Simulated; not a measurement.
# Simulated STM of Mo(100)-p(2x2)-Tl, top site, part 3 of 3

What would an STM show on Mo(100)-p(2x2)-Tl, top site at several biases?

Plane-wave DFT, PBE, built-in PAW (the session's first sound run).

So far, work function, upper face (eV): step 2 (relaxation) 3.40; step 3 (band densities for the images) 3.40.

## (4) Another functional: hamiltonian.xc = "lda"

This step: plane-wave DFT, LDA, built-in PAW; Tersoff-Hamann images, but for the change named below.

The geometry is kept and the functional is LDA; other changes against the main runs: but for the change named below files.

Input file input.yaml:

```yaml
crystal:
  lattice:
    - [6.3, 0.0, 0.0]
    - [0.0, 6.3, 0.0]
    - [0.0, 0.0, 26.3492136691]
  atoms:
    - { symbol: Mo, position: [0.0, 0.0, 0.3225902718] }
    - { symbol: Mo, position: [0.0, 0.5, 0.3225902718] }
    - { symbol: Mo, position: [0.5, 0.0, 0.3225902718] }
    - { symbol: Mo, position: [0.5, 0.5, 0.3225902718] }
    - { symbol: Mo, position: [0.25, 0.25, 0.3823643516] }
    - { symbol: Mo, position: [0.25, 0.75, 0.3823643516] }
    - { symbol: Mo, position: [0.75, 0.25, 0.3823643516] }
    - { symbol: Mo, position: [0.75, 0.75, 0.3823643516] }
    - { symbol: Mo, position: [0.0, 0.0, 0.4411364101] }
    - { symbol: Mo, position: [0.0, 0.5, 0.4412038004] }
    - { symbol: Mo, position: [0.5, 0.0, 0.4412038004] }
    - { symbol: Mo, position: [0.5, 0.5, 0.4407774555] }
    - { symbol: Mo, position: [0.2513656074, 0.2513656074, 0.5031832505] }
    - { symbol: Mo, position: [0.2513656074, 0.7486343926, 0.5031832505] }
    - { symbol: Mo, position: [0.7486343926, 0.2513656074, 0.5031832505] }
    - { symbol: Mo, position: [0.7486343926, 0.7486343926, 0.5031832505] }
    - { symbol: Mo, position: [0.0, 0.0, 0.5561156159] }
    - { symbol: Mo, position: [0.0, 0.5, 0.5565026361] }
    - { symbol: Mo, position: [0.5, 0.0, 0.5565026361] }
    - { symbol: Mo, position: [0.5, 0.5, 0.5560435011] }
    - { symbol: Tl, position: [0.0, 0.0, 0.6623537567] }
kpoints:
  mp_grid: { grid: [10, 10, 1] }
hamiltonian:
  xc: lda
scf:
  occupations: { method: fermi_dirac, width: 0.05 }
  convergence: { dr2_threshold: 1.0e-09 }
  n_extra_bands: 39
efield:
  axis: 3
  dipole_correction: true
  ramp_position: 0.97
  ramp_width: 0.06
output:
  band_densities: [{ e_range: [-0.5, 0] }, { e_range: [0, 0.5] }]
  write_potential: true
  write_density: true
  volumetric_format: npy
```

The run is started by

```sh
$ dft run input.yaml --threads 8 --pin off --max-ram 12288MiB --backend cpu --events-out ev --progress --plain --runs-dir out
```

Numbers of over 12 decimals in the logs are rounded to 6 here.

The log of the run:

```text
[...]
Crystal: 21 atoms, lattice volume = 1045.800 Å³
Basis set: ecut = 420 eV, 20477 PW (Γ)
Bands: 186, of which v1, the nominal top of the filled ones, is band 147 counted from 1 (146 counted from 0)
Symmetry: 8 space group operations
[...]
k-points: 21 of 100
[...]
SCF iter   1: F=—  HF=-107984.179431 eV  |F-HF|=—  |Δ(HF+E_count)|=         —  Δρ=1.06e-2  dr2=1.35e1  ethr=1.77e-3  p=0.206 e·Å  D=3.56e-2 V/Å  ΔV_dip=-0.94 eV  dr2_dipole=5.03e0  V_vac-E_F(+/−)=3.43/4.37 eV  ⟨swp⟩=9.3  Hψ=18378  notcnv=0  defer=52
[...]
SCF iter  12: F=-107983.784639 eV  HF=-107983.784639 eV  |F-HF|=2.33e-10  |Δ(HF+E_count)|=   4.34e-9  Δρ=1.08e-7  dr2=2.83e-10  ethr=1.00e-12  p=0.140 e·Å  D=2.42e-2 V/Å  ΔV_dip=-0.64 eV  dr2_dipole=1.36e-11  V_vac-E_F(+/−)=3.68/4.32 eV  ⟨swp⟩=13.9  Hψ=15313  notcnv=0
SCF 1 converged in 12 iterations: F = -107983.784639 eV  dr2 = 2.83e-10
[...]
SCF converged after 12 iterations
Free energy (F): -107983.784639 eV
[...]
Internal energy: -107983.539987 eV  (E = F + TS)
E sigma→0 (E₀):  -107983.662313 eV
Entropy (-TS):   -0.244653 eV (-11.650 meV/atom)
Fermi energy:    3.848053 eV
Dipole field:    D = 0.024203 V/Å  (p = 0.139881 e·Å, saw-weighted, corrected)
Work function:   Φ+ = 3.6844 eV   Φ− = 4.3221 eV
[...]
--- Band table (eV; the first three rows and the last of 21) ---
  k-point 0: bands = [... 143 lower, 3.7125, 3.7626, 3.7927, 3.7927, 3.7989, 4.2003, 4.2003, 4.5735, ... 35 higher]
  k-point 1: bands = [... 143 lower, 3.7489, 3.7778, 3.8045, 3.9962, 4.0816, 4.1039, 4.1150, 4.3295, ... 35 higher]
  k-point 2: bands = [... 143 lower, 3.8521, 3.8659, 3.9072, 3.9925, 4.0014, 4.0217, 4.2571, 4.3640, ... 35 higher]
  k-point 20: bands = [... 143 lower, 3.5299, 3.5555, 3.5887, 3.6464, 3.6464, 3.6783, 3.7108, 3.7341, ... 35 higher]
--- Band densities, each state counted as filled ---
  window                                       electrons  max residual (eV)  cut levels
  e_range: [-0.5, 0]                           12.040000             2.8e-6           0
  e_range: [0, 0.5]                            10.820000             3.0e-4           0
```

Wall time 1.9 min (8 threads of Arm Neoverse V2, shared host); peak memory 8.5 GiB.

This step gave:

```yaml
energy_at_zero_smearing: -107983.6623 eV
work_function_upper_face: 3.684 eV
work_function_lower_face: 4.322 eV
dipole_along_the_normal: 0.1399 e·Å
decay_constant_at_minus_0p5_v: 1.070 Å⁻¹
decay_constant_at_plus_0p5_v: 1.020 Å⁻¹
step_between_the_vacuum_levels: -0.6377 eV
```

The work function comes to 3.68 eV, +0.28 eV from the first level.

## (5) Another functional: hamiltonian.xc = "rpbe"

This step: plane-wave DFT, RPBE, built-in PAW; Tersoff-Hamann images, but for the change named below.

The geometry is kept and the functional is RPBE; other changes against the main runs: but for the change named below files.

input.yaml: that of step 4 with these lines changed.

```diff
@@ -30,3 +30,3 @@
 hamiltonian:
-  xc: lda
+  xc: rpbe
 scf:
```

The log of the run:

```text
[...]
Crystal: 21 atoms, lattice volume = 1045.800 Å³
Basis set: ecut = 420 eV, 20477 PW (Γ)
Bands: 186, of which v1, the nominal top of the filled ones, is band 147 counted from 1 (146 counted from 0)
Symmetry: 8 space group operations
[...]
k-points: 21 of 100
[...]
SCF iter   1: F=—  HF=-110704.380831 eV  |F-HF|=—  |Δ(HF+E_count)|=         —  Δρ=9.92e-3  dr2=1.13e1  ethr=1.77e-3  p=0.206 e·Å  D=3.56e-2 V/Å  ΔV_dip=-0.94 eV  dr2_dipole=3.96e0  V_vac-E_F(+/−)=3.07/4.01 eV  ⟨swp⟩=9.2  Hψ=18091  notcnv=0  defer=48
[...]
SCF iter  13: F=-110704.058659 eV  HF=-110704.058659 eV  |F-HF|=6.69e-10  |Δ(HF+E_count)|=   1.02e-9  Δρ=1.48e-7  dr2=5.20e-10  ethr=1.00e-12  p=0.120 e·Å  D=2.08e-2 V/Å  ΔV_dip=-0.55 eV  dr2_dipole=7.16e-11  V_vac-E_F(+/−)=3.28/3.83 eV  ⟨swp⟩=14.5  Hψ=13368  notcnv=0
SCF 1 converged in 13 iterations: F = -110704.058659 eV  dr2 = 5.20e-10
[...]
SCF converged after 13 iterations
Free energy (F): -110704.058659 eV
[...]
Internal energy: -110703.811690 eV  (E = F + TS)
E sigma→0 (E₀):  -110703.935175 eV
Entropy (-TS):   -0.246969 eV (-11.760 meV/atom)
Fermi energy:    4.275825 eV
Dipole field:    D = 0.020796 V/Å  (p = 0.120190 e·Å, saw-weighted, corrected)
Work function:   Φ+ = 3.2802 eV   Φ− = 3.8282 eV
[...]
--- Band table (eV; the first three rows and the last of 21) ---
  k-point 0: bands = [... 143 lower, 4.1356, 4.2032, 4.2032, 4.2306, 4.2411, 4.6225, 4.6225, 4.9985, ... 35 higher]
  k-point 1: bands = [... 143 lower, 4.2071, 4.2266, 4.2284, 4.4123, 4.5117, 4.5255, 4.5357, 4.7516, ... 35 higher]
  k-point 2: bands = [... 143 lower, 4.2733, 4.2930, 4.3536, 4.4138, 4.4231, 4.4461, 4.6750, 4.7949, ... 35 higher]
  k-point 20: bands = [... 143 lower, 3.9567, 3.9879, 4.0214, 4.0817, 4.0817, 4.1086, 4.1450, 4.1636, ... 35 higher]
--- Band densities, each state counted as filled ---
  window                                       electrons  max residual (eV)  cut levels
  e_range: [-0.5, 0]                           12.280000             2.4e-6           0
  e_range: [0, 0.5]                            10.460000             1.9e-5           0
```

The job ended after 1.9 min (8 threads; peak memory 8.6 GiB).

This step gave:

```
energy at zero smearing        : -110703.9352 eV
work function, upper face      : 3.280 eV
work function, lower face      : 3.828 eV
dipole along the normal        : 0.1202 e·Å
decay constant at -0.5 V       : 0.9768 Å⁻¹
decay constant at +0.5 V       : 0.9284 Å⁻¹
step between the vacuum levels : -0.5480 eV
```

The work function comes to 3.28 eV, -0.12 eV from the first level.

## (6) A changed input

This step: plane-wave DFT, PBE, built-in PAW; Tersoff-Hamann images.

A run with a changed input: it repeats the earlier run that gave the images with kpoints.mp_grid.grid from [10, 10, 1] to [3, 3, 1]; its output block differs too.

input.yaml: that of step 5 with these lines changed.

```diff
@@ -28,5 +28,5 @@
 kpoints:
-  mp_grid: { grid: [10, 10, 1] }
+  mp_grid: { grid: [3, 3, 1] }
 hamiltonian:
-  xc: rpbe
+  xc: pbe
 scf:
```

The log of the run:

```text
[...]
Crystal: 21 atoms, lattice volume = 1045.800 Å³
Basis set: ecut = 420 eV, 20477 PW (Γ)
Bands: 186, of which v1, the nominal top of the filled ones, is band 147 counted from 1 (146 counted from 0)
Symmetry: 8 space group operations
[...]
k-points: 3 of 9
[...]
SCF iter   1: F=—  HF=-110548.002352 eV  |F-HF|=—  |Δ(HF+E_count)|=         —  Δρ=9.69e-3  dr2=1.25e1  ethr=1.77e-3  p=0.206 e·Å  D=3.56e-2 V/Å  ΔV_dip=-0.94 eV  dr2_dipole=4.60e0  V_vac-E_F(+/−)=3.13/4.07 eV  ⟨swp⟩=9.0  Hψ=2673  notcnv=0  defer=6
[...]
SCF iter  13: F=-110547.643202 eV  HF=-110547.643202 eV  |F-HF|=1.46e-11  |Δ(HF+E_count)|=  8.44e-10  Δρ=1.60e-7  dr2=5.61e-10  ethr=1.00e-12  p=0.137 e·Å  D=2.37e-2 V/Å  ΔV_dip=-0.62 eV  dr2_dipole=1.23e-11  V_vac-E_F(+/−)=3.39/4.02 eV  ⟨swp⟩=20.0  Hψ=2041  notcnv=0
SCF 1 converged in 13 iterations: F = -110547.643202 eV  dr2 = 5.61e-10
[...]
SCF converged after 13 iterations
Free energy (F): -110547.643202 eV
[...]
Internal energy: -110547.417031 eV  (E = F + TS)
E sigma→0 (E₀):  -110547.530116 eV
Entropy (-TS):   -0.226171 eV (-10.770 meV/atom)
Fermi energy:    4.160838 eV
Dipole field:    D = 0.023707 V/Å  (p = 0.137013 e·Å, saw-weighted, corrected)
Work function:   Φ+ = 3.3940 eV   Φ− = 4.0187 eV
[...]
--- Band table (eV) ---
  k-point 0: bands = [... 143 lower, 3.9762, 4.0515, 4.0515, 4.0614, 4.1017, 4.4644, 4.4644, 4.8401, ... 35 higher]
  k-point 1: bands = [... 143 lower, 4.0250, 4.2639, 4.2915, 4.3168, 4.3342, 4.3886, 4.4650, 4.5145, ... 35 higher]
  k-point 2: bands = [... 143 lower, 3.7244, 3.9584, 3.9994, 4.0174, 4.1138, 4.1814, 4.1981, 4.2629, ... 35 higher]
--- Band densities, each state counted as filled ---
  window                                       electrons  max residual (eV)  cut levels
  e_range: [-0.5, 0]                           11.111111             2.2e-6           0
  e_range: [0, 0.5]                            12.888889             1.6e-5           0
```

Run time: 16 s. Hardware: 8 threads; peak memory 2.6 GiB; 2.1 min of CPU time.

```csv
quantity,this run,earlier run,difference
"work function, upper face (eV)",3.394,3.400,-0.0058
"work function, lower face (eV)",4.019,4.006,0.012
dipole along the normal (e·Å),0.1370,0.1330,0.0040
decay constant at -0.5 V (Å⁻¹),0.9995,1.012,-0.013
decay constant at +0.5 V (Å⁻¹),0.9604,0.9627,-0.0023
```

What moves beyond 0.01 in its unit (for the dipole 0.5 % and 5e-5 e·Å): dipole along the normal (+0.00398 e·Å), decay constant at -0.5 V (-0.0125 Å⁻¹) and work function, lower face (+0.0123 eV).

The change shows in the results, which are not taken further.

## (7) The same run with other settings: basis.xc_grid = 3

Another changed input: it repeats the earlier run that gave the images with basis.xc_grid to 3; its output block differs too.

input.yaml: that of step 6 with these lines changed.

```diff
@@ -28,3 +28,3 @@
 kpoints:
-  mp_grid: { grid: [3, 3, 1] }
+  mp_grid: { grid: [10, 10, 1] }
 hamiltonian:
@@ -45 +45,3 @@
   volumetric_format: npy
+basis:
+  xc_grid: 3
```

The log of the run:

```text
[...]
Crystal: 21 atoms, lattice volume = 1045.800 Å³
Basis set: ecut = 420 eV, 20477 PW (Γ), exchange–correlation on 135×135×540 points (27 copies of the dense FFT grid, shifted against one another)
Bands: 186, of which v1, the nominal top of the filled ones, is band 147 counted from 1 (146 counted from 0)
Symmetry: 8 space group operations
[...]
k-points: 21 of 100
[...]
SCF iter   1: F=—  HF=-110548.196437 eV  |F-HF|=—  |Δ(HF+E_count)|=         —  Δρ=9.89e-3  dr2=1.24e1  ethr=1.77e-3  p=0.206 e·Å  D=3.56e-2 V/Å  ΔV_dip=-0.94 eV  dr2_dipole=4.36e0  V_vac-E_F(+/−)=3.15/4.09 eV  ⟨swp⟩=9.3  Hψ=18142  notcnv=0  defer=49
[...]
SCF iter  13: F=-110547.846975 eV  HF=-110547.846975 eV  |F-HF|=5.38e-10  |Δ(HF+E_count)|=  9.75e-10  Δρ=1.07e-7  dr2=2.73e-10  ethr=1.00e-12  p=0.133 e·Å  D=2.30e-2 V/Å  ΔV_dip=-0.61 eV  dr2_dipole=4.51e-11  V_vac-E_F(+/−)=3.40/4.01 eV  ⟨swp⟩=14.4  Hψ=12661  notcnv=0
SCF 1 converged in 13 iterations: F = -110547.846975 eV  dr2 = 2.73e-10
[...]
SCF converged after 13 iterations
Free energy (F): -110547.846975 eV
[...]
Internal energy: -110547.600807 eV  (E = F + TS)
E sigma→0 (E₀):  -110547.723891 eV
Entropy (-TS):   -0.246169 eV (-11.722 meV/atom)
Fermi energy:    4.147661 eV
Dipole field:    D = 0.023019 V/Å  (p = 0.133038 e·Å, saw-weighted, corrected)
Work function:   Φ+ = 3.3998 eV   Φ− = 4.0063 eV
[...]
--- Band table (eV; the first three rows and the last of 21) ---
  k-point 0: bands = [... 143 lower, 4.0093, 4.0811, 4.0811, 4.0819, 4.1075, 4.4966, 4.4966, 4.8717, ... 35 higher]
  k-point 1: bands = [... 143 lower, 4.0688, 4.0894, 4.1019, 4.2885, 4.3821, 4.3992, 4.4101, 4.6266, ... 35 higher]
  k-point 2: bands = [... 143 lower, 4.1477, 4.1646, 4.2206, 4.2879, 4.2969, 4.3207, 4.5507, 4.6673, ... 35 higher]
  k-point 20: bands = [... 143 lower, 3.8307, 3.8606, 3.8929, 3.9503, 3.9503, 3.9810, 4.0150, 4.0346, ... 35 higher]
--- Band densities, each state counted as filled ---
  window                                       electrons  max residual (eV)  cut levels
  e_range: [-0.5, 0]                           12.120000             2.4e-6           0
  e_range: [0, 0.5]                            10.740000             2.3e-4           0
```

Wall time 1.9 min (8 threads); peak memory 8.8 GiB; 15 min of CPU time.

Numbers from this step:

```
energy at zero smearing        : -110547.7239 eV
work function, upper face      : 3.400 eV
work function, lower face      : 4.006 eV
dipole along the normal        : 0.1330 e·Å
decay constant at -0.5 V       : 1.012 Å⁻¹
decay constant at +0.5 V       : 0.9626 Å⁻¹
step between the vacuum levels : -0.6065 eV
```

```csv
quantity,this run,earlier run,difference
"work function, upper face (eV)",3.400,3.400,-8.3e-5
"work function, lower face (eV)",4.006,4.006,-8.1e-5
dipole along the normal (e·Å),0.1330,0.1330,4.7e-7
decay constant at -0.5 V (Å⁻¹),1.012,1.012,-1.0e-4
decay constant at +0.5 V (Å⁻¹),0.9626,0.9627,-1.3e-4
```

Nothing in the table moves by 0.01 in its unit (for the dipole 0.5 % and 5e-5 e·Å).

## (8) Outcome

| Quantity | Value |
| --- | --- |
| work function | 3.40 eV |
| filled states, sample bias -0.1 V, setpoint the mean density at 4.5 Å | corrugation 2.4 Å, highest over Tl |
| filled states, sample bias -0.5 V, setpoint the mean density at 4.5 Å | corrugation 2.1 Å, highest over Tl |
| filled states, sample bias -1 V, setpoint the mean density at 4.5 Å | corrugation 1.9 Å, highest over Tl |
| empty states, sample bias +0.1 V, setpoint the mean density at 4.5 Å | corrugation 2.1 Å, highest over Tl |
| empty states, sample bias +0.5 V, setpoint the mean density at 4.5 Å | corrugation 2.4 Å, highest over Tl |
| empty states, sample bias +1 V, setpoint the mean density at 4.5 Å | corrugation 1.3 Å, highest over Tl |

What this shows: The bright spots lie over Tl in the filled states and over Tl in the empty states, with corrugations from 1.3 to 2.4 Å. Between 3 and 5 Å the density falls as exp(−2κz) with κ from 0.89 to 1.03 Å⁻¹, so the current drops by a factor of 6.0 to 7.9 per ångström. Windows of 0.1 eV or less hold few states of the mesh, so their images are sensitive to sampling. The Tersoff-Hamann model takes an s-wave tip and leaves out forces between tip and sample. The in-plane cell was held at the value typed in, not relaxed. Spin-orbit coupling is left out, which matters for the bands of elements this heavy.

[Logs are printed without paths, hosts, clocks, repeated set-up lines and the standing remarks that a program may print on its own settings, such as how far it seeks lower states.]

[Hosts, paths, dates, database ids (printed as entryN), source tags and the programs' standing remarks are cut or masked in the printed files.]
